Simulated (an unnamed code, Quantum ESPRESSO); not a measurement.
# Thickness dependence of 1T-CaI2, part 6 of 7

Aim: screening, gap and ionisation potential of 1T-CaI2 against the number of layers.

Quantum ESPRESSO 7.5; plane-wave DFT, vdW-DF-cx, GBRV ultrasoft pseudopotentials made under PBE; geometry by the unnamed code with PAW datasets.

So far. Step 13 (Electrostatic potential, 2 layers): The slope in the vacuum is 0.100 eV/Å for an applied 0.10 V/Å, as it should be. Step 14 (Band structure, 2 layers: no field): Along this path the valence top lies at Γ and the conduction bottom at M.

## 16. Geometry from the unnamed code, 3 layers

Level of this step: plane-wave DFT, PBE-D3(BJ), unnamed-code PAW (unnamed code).

System of this step: 1T-CaI2, 3 layers, AA stacking. The cell holds 9 atoms: 6 I and 3 Ca. Cell: a = 4.550 Å, b = 4.550 Å, c = 33.271 Å, α = 90.0°, β = 90.0°, γ = 120.0°. It derives from CaI2. Vacuum lies along c.

input.yaml

```yaml
crystal:
  lattice:
    - [4.55, 0.0, 0.0]
    - [-2.275, 3.9404155872, 0.0]
    - [0.0, 0.0, 33.2707840427]
  atoms:
    - { symbol: I, position: [0.6666666667, 0.3333333333, 0.2554794017] }
    - { symbol: Ca, position: [0.0, 0.0, 0.3039242276] }
    - { symbol: I, position: [0.3333333333, 0.6666666667, 0.3523690535] }
    - { symbol: I, position: [0.6666666667, 0.3333333333, 0.4515551741] }
    - { symbol: Ca, position: [0.0, 0.0, 0.5] }
    - { symbol: I, position: [0.3333333333, 0.6666666667, 0.5484448259] }
    - { symbol: I, position: [0.6666666667, 0.3333333333, 0.6476309465] }
    - { symbol: Ca, position: [0.0, 0.0, 0.6960757724] }
    - { symbol: I, position: [0.3333333333, 0.6666666667, 0.7445205983] }
kpoints:
  mp_grid: { grid: [6, 6, 1] }
hamiltonian:
  xc: pbe
  dispersion: d3bj
scf:
  occupations: { method: fermi_dirac, width: 0.05 }
  convergence: { dr2_threshold: 1.0e-08 }
efield:
  axis: 3
  dipole_correction: true
  ramp_position: 0.97
  ramp_width: 0.04
relax:
  f_tol: 0.01
  cell: { fix: [c, alpha, beta] }
output:
  write_potential: true
  write_density: true
  volumetric_format: npy
```

Started as:

```sh
$ dft run input.yaml --threads 4 --pin off --max-ram 8192MiB --backend cpu --events-out ev --progress --plain --runs-dir out
```

Numbers of over 12 decimals in the logs are rounded to 6 here.

The log of the run:

```text
[...]
Crystal: 9 atoms, lattice volume = 596.508 Å³
Basis set: ecut = 420 eV, 11709 PW (Γ), exchange–correlation on 64×64×450 points (8 copies of the dense FFT grid, shifted against one another)
Bands: 80, of which v1, the nominal top of the filled ones, is band 66 counted from 1 (65 counted from 0)
Symmetry: 6 space group operations
k-points: 7 of 36 (time reversal used)
[...]
SCF iter   1: F=—  HF=-50544.940608 eV  |F-HF|=—  |Δ(HF+E_count)|=         —  Δρ=6.23e-4  dr2=1.24e-2  ethr=1.77e-3  p=0.000 e·Å  D=2.39e-5 V/Å  ΔV_dip=-0.00 eV  dr2_dipole=1.05e-7  V_vac-E_F(+/−)=4.66/4.66 eV  ⟨swp⟩=18.1  Hψ=3690  notcnv=0  defer=1
[...]
SCF iter   8: F=-50544.945218 eV  HF=-50544.945218 eV  |F-HF|=3.99e-9  |Δ(HF+E_count)|=   5.11e-9  Δρ=6.28e-7  dr2=8.02e-9  ethr=7.58e-12  p=-0.000 e·Å  D=-6.24e-6 V/Å  ΔV_dip=0.00 eV  dr2_dipole=1.04e-10  V_vac-E_F(+/−)=4.58/4.58 eV  ⟨swp⟩=9.0  Hψ=3326  notcnv=0
SCF 1 converged in 8 iterations: F = -50544.945218 eV  dr2 = 8.02e-9
[...]
relax step   1: F+E_penalty+E_count = -50544.94521760 eV  Δ(F+E_penalty+E_count) = +0.000e0 eV  max|allowed force component| = 4.533e-1 eV/Å  Δτ_max = 0.0000 Å  P = +0.613 GPa  Ω = 596.508 Å³  fix = [c, alpha, beta]  reactions: c +1.150 GPa  (8 SCF iters, accepted)
Crystal: 9 atoms, lattice volume = 580.890 Å³
Basis set: ecut = 420 eV, 11385 PW (Γ), exchange–correlation on 64×64×450 points (8 copies of the dense FFT grid, shifted against one another)
[...]
SCF iter   9: F=-50545.051761 eV  HF=-50545.051761 eV  |F-HF|=8.88e-10  |Δ(HF+E_count)|=   7.76e-9  Δρ=2.75e-7  dr2=5.23e-10  ethr=7.58e-12  p=0.000 e·Å  D=7.71e-6 V/Å  ΔV_dip=-0.00 eV  dr2_dipole=1.57e-13  V_vac-E_F(+/−)=4.73/4.73 eV  ⟨swp⟩=8.7  Hψ=3001  notcnv=0
SCF 2 converged in 9 iterations: F = -50545.051761 eV  dr2 = 5.23e-10
relax step   2: F+E_penalty+E_count = -50545.05176083 eV  Δ(F+E_penalty+E_count) = -1.065e-1 eV  max|allowed force component| = 3.140e-1 eV/Å  Δτ_max = 0.1912 Å  P = -0.201 GPa  Ω = 580.890 Å³  energy of the carried Pulay correction = +7.254e-4 eV  fix = [c, alpha, beta]  reactions: c +0.067 GPa  (9 SCF iters, accepted)
Crystal: 9 atoms, lattice volume = 579.051 Å³
[...]
SCF iter   8: F=-50545.125987 eV  HF=-50545.125987 eV  |F-HF|=2.18e-9  |Δ(HF+E_count)|=   3.83e-8  Δρ=5.49e-7  dr2=2.62e-9  ethr=7.58e-12  p=-0.000 e·Å  D=-2.67e-6 V/Å  ΔV_dip=0.00 eV  dr2_dipole=9.67e-13  V_vac-E_F(+/−)=4.72/4.72 eV  ⟨swp⟩=9.1  Hψ=3184  notcnv=0
SCF 3 converged in 8 iterations: F = -50545.125987 eV  dr2 = 2.62e-9
[...]
relax step   3: F+E_penalty+E_count = -50545.12598746 eV  Δ(F+E_penalty+E_count) = -7.423e-2 eV  max|allowed force component| = 3.549e-2 eV/Å  Δτ_max = 0.1943 Å  P = -0.010 GPa  Ω = 579.051 Å³  energy of the carried Pulay correction = +8.121e-4 eV  fix = [c, alpha, beta]  reactions: c +0.227 GPa  (8 SCF iters, accepted)
[...]
relax step   4: F+E_penalty+E_count = -50545.14169873 eV  Δ(F+E_penalty+E_count) = -1.571e-2 eV  max|allowed force component| = 2.418e-2 eV/Å  Δτ_max = 0.1644 Å  P = -0.071 GPa  Ω = 574.341 Å³  energy of the carried Pulay correction = +1.035e-3 eV  fix = [c, alpha, beta]  reactions: c +0.042 GPa  (8 SCF iters, accepted)
[...]
relax step   5: F+E_penalty+E_count = -50545.14617307 eV  Δ(F+E_penalty+E_count) = -4.474e-3 eV  max|allowed force component| = 1.744e-2 eV/Å  Δτ_max = 0.0989 Å  P = -0.047 GPa  Ω = 569.724 Å³  energy of the carried Pulay correction = +1.256e-3 eV  fix = [c, alpha, beta]  reactions: c -0.019 GPa  (8 SCF iters, accepted)
[...]
relax step   6: F+E_penalty+E_count = -50545.14675591 eV  Δ(F+E_penalty+E_count) = -5.828e-4 eV  max|allowed force component| = 1.071e-2 eV/Å  Δτ_max = 0.0207 Å  P = -0.023 GPa  Ω = 567.857 Å³  energy of the carried Pulay correction = +1.346e-3 eV  fix = [c, alpha, beta]  reactions: c -0.019 GPa  (6 SCF iters, accepted)
[...]
relax step   7: F+E_penalty+E_count = -50545.14693022 eV  Δ(F+E_penalty+E_count) = -1.743e-4 eV  max|allowed force component| = 3.928e-3 eV/Å  Δτ_max = 0.0029 Å  P = -0.009 GPa  Ω = 567.027 Å³  energy of the carried Pulay correction = +1.386e-3 eV  fix = [c, alpha, beta]  reactions: c -0.013 GPa  (5 SCF iters, accepted)
Basis set: ecut = 420 eV, 11085 PW (Γ), exchange–correlation on 60×60×450 points (8 copies of the dense FFT grid, shifted against one another)
[...]
SCF iter   4: F=-50545.145508 eV  HF=-50545.145508 eV  |F-HF|=5.11e-9  |Δ(HF+E_count)|=   4.19e-8  Δρ=2.95e-6  dr2=7.37e-9  ethr=7.58e-12  p=0.000 e·Å  D=4.32e-7 V/Å  ΔV_dip=-0.00 eV  dr2_dipole=5.78e-16  V_vac-E_F(+/−)=4.75/4.75 eV  ⟨swp⟩=10.6  Hψ=4025  notcnv=0
SCF 8 converged in 4 iterations: F = -50545.145508 eV  dr2 = 7.37e-9
relax step   8: F+E_penalty+E_count = -50545.14550791 eV  Δ(F+E_penalty+E_count) = +1.422e-3 eV  max|allowed force component| = 3.920e-3 eV/Å  Δτ_max = 0.0000 Å  P = -0.009 GPa  Ω = 567.027 Å³  fix = [c, alpha, beta]  reactions: c -0.013 GPa  stress off target by 6.48e-3 GPa on what of the cell is left free  SCF on the basis re-selected at this cell (its energy is not comparable with the rows above)  (4 SCF iters)
[...]
SCF converged after 4 iterations
Free energy (F): -50545.145508 eV
[...]
Internal energy: -50545.145508 eV  (E = F + TS)
E sigma→0 (E₀):  -50545.145508 eV
Fermi energy:    2.039517 eV
Dipole field:    D = 0.000000 V/Å  (p = 0.000001 e·Å, saw-weighted, corrected)
Work function:   Φ+ = 4.7547 eV   Φ− = 4.7547 eV
[...]
--- Forces (eV/Å), atoms counted from 1 ---
  atom   1  I      0.00000000     0.00000000     0.00142271
  atom   2  Ca    -0.00000000    -0.00000000    -0.00143876
  atom   3  I      0.00000000    -0.00000000     0.00342818
  atom   4  I      0.00000000     0.00000000    -0.00391977
  atom   5  Ca     0.00000000     0.00000000     0.00000208
  atom   6  I      0.00000000    -0.00000000     0.00391557
  atom   7  I      0.00000000     0.00000000    -0.00342758
  atom   8  Ca     0.00000000     0.00000000     0.00144344
  atom   9  I      0.00000000    -0.00000000    -0.00142615
  max |Σ_I F_I| component: 2.91e-7 eV/Å
--- Stress (GPa, compression-positive) ---
       -0.006479       0.000000      -0.000000
       -0.000000      -0.006479      -0.000000
        0.000000      -0.000000      -0.012562
  P = ⅓ Tr σ = -0.0085 GPa (-0.085 kbar)
--- Band table (eV; the first three rows and the last of 7) ---
  k-point 0: bands = [... 62 lower, 0.1416, 0.1817, 0.1817, 0.2159, 4.6755, 4.6878, 4.7100, 4.7585, ... 10 higher]
  k-point 1: bands = [... 62 lower, -0.0342, -0.0282, 0.0270, 0.1617, 4.4461, 4.4951, 4.5338, 5.0259, ... 10 higher]
  k-point 2: bands = [... 62 lower, -0.3258, -0.2960, -0.2667, -0.1492, 4.0339, 4.0845, 4.1278, 5.3908, ... 10 higher]
  k-point 6: bands = [... 62 lower, -0.6067, -0.6067, -0.4388, -0.4388, 4.9877, 5.0965, 5.1603, 5.1603, ... 10 higher]
--- Relaxed structure (7 steps of the walk, 7 accepted, 1 SCFs on fresh bases) ---
[...]
cell:  # Å, volume = 567.0267 Å³
    - [4.436137, 0, 0]
    - [-2.218068, 3.841807, 0]
    - [0, 0, 33.2707840427]
  atoms:
    - { symbol: I, position: [0.666667, 0.333333, 0.237427] }
    - { symbol: Ca, position: [-6.874165351381526e-18, 0, 0.291223] }
    - { symbol: I, position: [0.333333, 0.666667, 0.344837] }
    - { symbol: I, position: [0.666667, 0.333333, 0.446467] }
    - { symbol: Ca, position: [0, 0, 0.500000] }
    - { symbol: I, position: [0.333333, 0.666667, 0.553533] }
    - { symbol: I, position: [0.666667, 0.333333, 0.655163] }
    - { symbol: Ca, position: [6.874123380643606e-18, 0, 0.708777] }
    - { symbol: I, position: [0.333333, 0.666667, 0.762573] }
```

Run time: 69 s. Hardware: 4 threads of Arm Neoverse V1, shared host; peak memory 1.3 GiB.

Relaxation path:

```csv
step,energy less that of the first step (eV),largest force component (eV/Å),pressure (GPa),volume (Å³)
1,0.0000,0.4533,0.61,596.51
2,-0.1065,0.3140,-0.20,580.89
3,-0.1808,0.0355,-0.01,579.05
4,-0.1965,0.0242,-0.07,574.34
5,-0.2010,0.0174,-0.05,569.72
6,-0.2015,0.0107,-0.02,567.86
7,-0.2017,0.0039,-0.01,567.03
8*,-0.2003,0.0039,-0.01,567.03
```

Relaxation steps marked * repeat the geometry before them on a plane-wave basis chosen anew for their cell, so energy and pressure can jump there.

Forces are held to the 6 operations that the run works with; a distortion that breaks them can't arise in this run.

```csv
cell as run,before,after,change
a (Å),4.550,4.436,-2.5 %
b (Å),4.550,4.436,-2.5 %
```

The atoms that moved most (Å, along periodic axes as changes of fractional coordinates times the final cell, across vacuum about the mean position):

```csv
atom,dx,dy,dz,length
I1,0.000,0.000,-0.601,0.601
I9,0.000,0.000,0.601,0.601
Ca2,0.000,0.000,-0.423,0.423
Ca8,0.000,0.000,0.423,0.423
I3,0.000,0.000,-0.251,0.251
I7,0.000,0.000,0.251,0.251
I6,0.000,0.000,0.169,0.169
I4,0.000,0.000,-0.169,0.169
```

This step gave:

* free energy: -50545.1455 eV
* Fermi energy: 2.040 eV
* gap by band count: 3.645 eV
* dipole along the normal: 1.41e-6 e·Å
* vacuum level at the upper face over a Fermi level inside the gap: 4.755 eV
* vacuum level at the lower face over a Fermi level inside the gap: 4.755 eV

## 17. SCF with pw.x, 3 layers: no field

Level of this step: plane-wave DFT, vdW-DF-cx, GBRV ultrasoft pseudopotentials made under PBE (Quantum ESPRESSO 7.5). input_dft overrides the functional of the files.

n3.f0.in

```
&control
  prefix = 'n3.f0'
  outdir = './out'
  pseudo_dir = './pseudo'
  calculation = 'scf'
  tprnfor = .true.
  tefield = .true.
  dipfield = .true.
/
&system
  ibrav = 0
  nat = 9
  ntyp = 2
  ecutwfc = 40
  ecutrho = 200
  input_dft = 'vdw-df-cx'
  occupations = 'smearing'
  smearing = 'fd'
  degauss = 0.004
  edir = 3
  emaxpos = 0.97
  eopreg = 0.04
  eamp = 0.0
  nbnd = 40
/
&electrons
  conv_thr = 1e-09
  mixing_beta = 0.4
  electron_maxstep = 120
  mixing_mode = 'plain'
/
ATOMIC_SPECIES
  I   126.9045  i_pbe_v1.uspp.F.UPF
  Ca  40.0780  ca_pbe_v1.uspp.F.UPF
CELL_PARAMETERS angstrom
  4.43613679780672 0.00000000000000 -0.00000000000000
  -2.21806839890336 3.84180716156357 -0.00000000000000
  -0.00000000000000 -0.00000000000000 33.27078404270000
ATOMIC_POSITIONS crystal
  I   0.666666666667 0.333333333333 0.237426891464
  Ca  -0.000000000000 0.000000000000 0.291222892769
  I   0.333333333333 0.666666666667 0.344837401922
  I   0.666666666667 0.333333333333 0.446467254827
  Ca  0.000000000000 -0.000000000000 0.500000052759
  I   0.333333333333 0.666666666667 0.553532877874
  I   0.666666666667 0.333333333333 0.655162542968
  Ca  0.000000000000 -0.000000000000 0.708777029682
  I   0.333333333333 0.666666666667 0.762573055735
K_POINTS automatic
  6 6 1 0 0 0
```

Started as:

```sh
$ OMP_NUM_THREADS=1 mpirun -n 4 pw.x -nk 2 -in n3.f0.in > n3.f0.out
```

The log of the run:

```text
[banner, memory and clock lines left out]
Program PWSCF v.7.5 starts
[...]
number of electrons       =        72.00
     number of Kohn-Sham states=           40
     kinetic-energy cutoff     =      40.0000  Ry
     charge density cutoff     =     200.0000  Ry
[...]
number of k points=    20  Fermi-Dirac smearing, width (Ry)=  0.0040
[...]
Dense  grid:   182557 G-vectors     FFT dimensions: (  40,  40, 288)
[...]
negative rho (up, down):  1.361E-04 0.000E+00
[...]
Starting wfcs are   54 randomized atomic wfcs
[...]
negative rho (up, down):  1.189E-04 0.000E+00
[...]
estimated scf accuracy    <       0.08447709 Ry
[...]
negative rho (up, down):  1.116E-04 0.000E+00
[...]
estimated scf accuracy    <       0.01411913 Ry
[...]
negative rho (up, down):  1.083E-04 0.000E+00
[...]
estimated scf accuracy    <       0.00295073 Ry
[...]
negative rho (up, down):  1.038E-04 0.000E+00
[...]
estimated scf accuracy    <       0.00023723 Ry
[...]
negative rho (up, down):  1.018E-04 0.000E+00
[...]
estimated scf accuracy    <       0.00005325 Ry
[...]
negative rho (up, down):  1.007E-04 0.000E+00
[...]
estimated scf accuracy    <       0.00000548 Ry
[...]
negative rho (up, down):  1.002E-04 0.000E+00
[...]
estimated scf accuracy    <       0.00001206 Ry
[...]
negative rho (up, down):  1.000E-04 0.000E+00
[...]
estimated scf accuracy    <       0.00000011 Ry
[...]
negative rho (up, down):  9.990E-05 0.000E+00
[...]
estimated scf accuracy    <       0.00000005 Ry
[...]
negative rho (up, down):  9.984E-05 0.000E+00
[...]
Total length         60.3578 bohr
[...]
estimated scf accuracy    <       0.00000002 Ry
[...]
negative rho (up, down):  9.976E-05 0.000E+00
[...]
Computed dipole along edir(3) :
        Dipole               -0.0000 Ry au,         -0.0000 Debye
        Dipole field         -0.0000 Ry au,
        Potential amp.        0.0000 Ry
        Total length         60.3578 bohr
[...]
the Fermi energy is     0.9135 ev
!    total energy              =    -617.77752604 Ry
     estimated scf accuracy    <          8.1E-10 Ry
     smearing contrib. (-TS)   =      -0.00000000 Ry
     internal energy E=F+TS    =    -617.77752604 Ry
[...]
one-electron contribution =   -1850.85812522 Ry
     hartree contribution      =     936.86970465 Ry
     xc contribution           =    -324.41106590 Ry
     ewald contribution        =     620.62196043 Ry
     electric field correction =       0.00000000 Ry
     convergence has been achieved in  11 iterations
     negative rho (up, down):  9.976E-05 0.000E+00
[...]
Total force =     0.003349     Total SCF correction =     0.000081
[...]
```

Numbers from this step:

| Item | Value |
| --- | --- |
| free energy | -8405.2914 eV |
| Fermi energy | 0.9135 eV |
| dipole along the normal | 0 e·Å |
| valence top, on the run's zero | -0.7310 eV |
| conduction bottom, on the run's zero | 2.940 eV |
| gap by band count | 3.671 eV |

## 18. Electrostatic potential, 3 layers

n3.f0.pot.in

```
&inputpp
  prefix = 'n3.f0'
  outdir = './out'
  filplot = 'n3.f0.pot.dat'
  plot_num = 11
/
```

Started as:

```sh
$ OMP_NUM_THREADS=1 mpirun -n 4 pp.x -in n3.f0.pot.in > n3.f0.pot.out
```

Hardware: 4 MPI ranks.

Read from the output:

- slope of the potential above: 9.13e-5 eV/Å
- upper vacuum line continued to the top atoms, over the valence top: 6.680 eV
- slope of the potential below: -5.20e-5 eV/Å
- lower vacuum line continued to the bottom atoms, over the valence top: 6.680 eV
- vacuum level at the upper face over the valence top of the mesh: 6.680 eV
- vacuum level at the lower face over the valence top of the mesh: 6.680 eV

## 19. SCF with pw.x, 3 layers: field 0.1 V/Å

n3.f1.in, as its differences from the input of step 17:

```diff
@@ -1,3 +1,3 @@
 &control
-  prefix = 'n3.f0'
+  prefix = 'n3.f1'
   outdir = './out'
@@ -22,3 +22,3 @@
   eopreg = 0.04
-  eamp = 0.0
+  eamp = 0.00194469
   nbnd = 40
@@ -30,2 +30,3 @@
   mixing_mode = 'plain'
+  startingpot = 'file'
 /
```

Started as:

```sh
$ cp -r out/n3.f0.save out/n3.f1.save
$ OMP_NUM_THREADS=1 mpirun -n 4 pw.x -nk 2 -in n3.f1.in > n3.f1.out
```

The log of the run:

```text
[banner, memory and clock lines left out]
Program PWSCF v.7.5 starts
[...]
number of electrons       =        72.00
     number of Kohn-Sham states=           40
     kinetic-energy cutoff     =      40.0000  Ry
     charge density cutoff     =     200.0000  Ry
[...]
number of k points=    20  Fermi-Dirac smearing, width (Ry)=  0.0040
[...]
Dense  grid:   182557 G-vectors     FFT dimensions: (  40,  40, 288)
[...]
The initial density is read from file :
[...]
negative rho (up, down):  9.976E-05 0.000E+00
[...]
Starting wfcs are   54 randomized atomic wfcs
[...]
negative rho (up, down):  9.915E-05 0.000E+00
[...]
estimated scf accuracy    <       0.00866002 Ry
[...]
negative rho (up, down):  9.918E-05 0.000E+00
[...]
estimated scf accuracy    <       0.00563676 Ry
[...]
negative rho (up, down):  9.922E-05 0.000E+00
[...]
estimated scf accuracy    <       0.00005146 Ry
[...]
negative rho (up, down):  9.935E-05 0.000E+00
[...]
estimated scf accuracy    <       0.00000564 Ry
[...]
negative rho (up, down):  9.942E-05 0.000E+00
[...]
estimated scf accuracy    <       0.00000223 Ry
[...]
negative rho (up, down):  9.951E-05 0.000E+00
[...]
estimated scf accuracy    <       0.00000048 Ry
[...]
negative rho (up, down):  9.954E-05 0.000E+00
[...]
estimated scf accuracy    <       0.00000002 Ry
[...]
negative rho (up, down):  9.958E-05 0.000E+00
[...]
estimated scf accuracy    <       0.00000001 Ry
[...]
negative rho (up, down):  9.958E-05 0.000E+00
[...]
estimated scf accuracy    <          2.8E-09 Ry
[...]
negative rho (up, down):  9.957E-05 0.000E+00
[...]
Computed dipole along edir(3) :
        Dipole                0.2722 Ry au,          0.6919 Debye
        Dipole field          0.0009 Ry au,
        E field amplitude [Ha a.u.]:  1.9447E-03
        Potential amp.        0.1268 Ry
        Total length         60.3578 bohr
[...]
the Fermi energy is     0.7874 ev
!    total energy              =    -617.77805553 Ry
     estimated scf accuracy    <          5.4E-11 Ry
     smearing contrib. (-TS)   =      -0.00000000 Ry
     internal energy E=F+TS    =    -617.77805553 Ry
[...]
one-electron contribution =   -1850.85733417 Ry
     hartree contribution      =     936.86907241 Ry
     xc contribution           =    -324.41093882 Ry
     ewald contribution        =     620.62196043 Ry
     electric field correction =      -0.00081538 Ry
     convergence has been achieved in  10 iterations
     negative rho (up, down):  9.957E-05 0.000E+00
[...]
Total force =     0.004911     Total SCF correction =     0.000025
[...]
```

Hardware: 4 MPI ranks.

Read from the output:

```
free energy                          : -8405.2986 eV
Fermi energy                         : 0.7874 eV
dipole along the normal              : 0.1440 e·Å
valence top, on the run's zero       : -0.5903 eV
conduction bottom, on the run's zero : 2.827 eV
gap by band count                    : 3.418 eV
```

## 20. Electrostatic potential, 3 layers

n3.f1.pot.in

```
&inputpp
  prefix = 'n3.f1'
  outdir = './out'
  filplot = 'n3.f1.pot.dat'
  plot_num = 11
/
```

Started as:

```sh
$ OMP_NUM_THREADS=1 mpirun -n 4 pp.x -in n3.f1.pot.in > n3.f1.pot.out
```

Read from the output:

```
slope of the potential above                                          : 0.1001 eV/Å
upper vacuum line continued to the top atoms, over the valence top    : 6.666 eV
slope of the potential below                                          : 0.09994 eV/Å
lower vacuum line continued to the bottom atoms, over the valence top : 6.449 eV
```

The slope in the vacuum is 0.100 eV/Å for an applied 0.10 V/Å, as it should be.

(Continued in part 7 of 7.)

[Logs are printed without paths, hosts, clocks, repeated set-up lines and the standing remarks that a program may print on its own settings, such as how far it seeks lower states.]

[Hosts, paths, dates, database ids (printed as entryN), source tags and the programs' standing remarks are cut or masked in the printed files.]

[Maps of the electrostatic potential energy from the unnamed code leave out the sawtooth potential of an applied field or a dipole correction, so their vacuum need not be flat; planar profiles and work functions include it.]
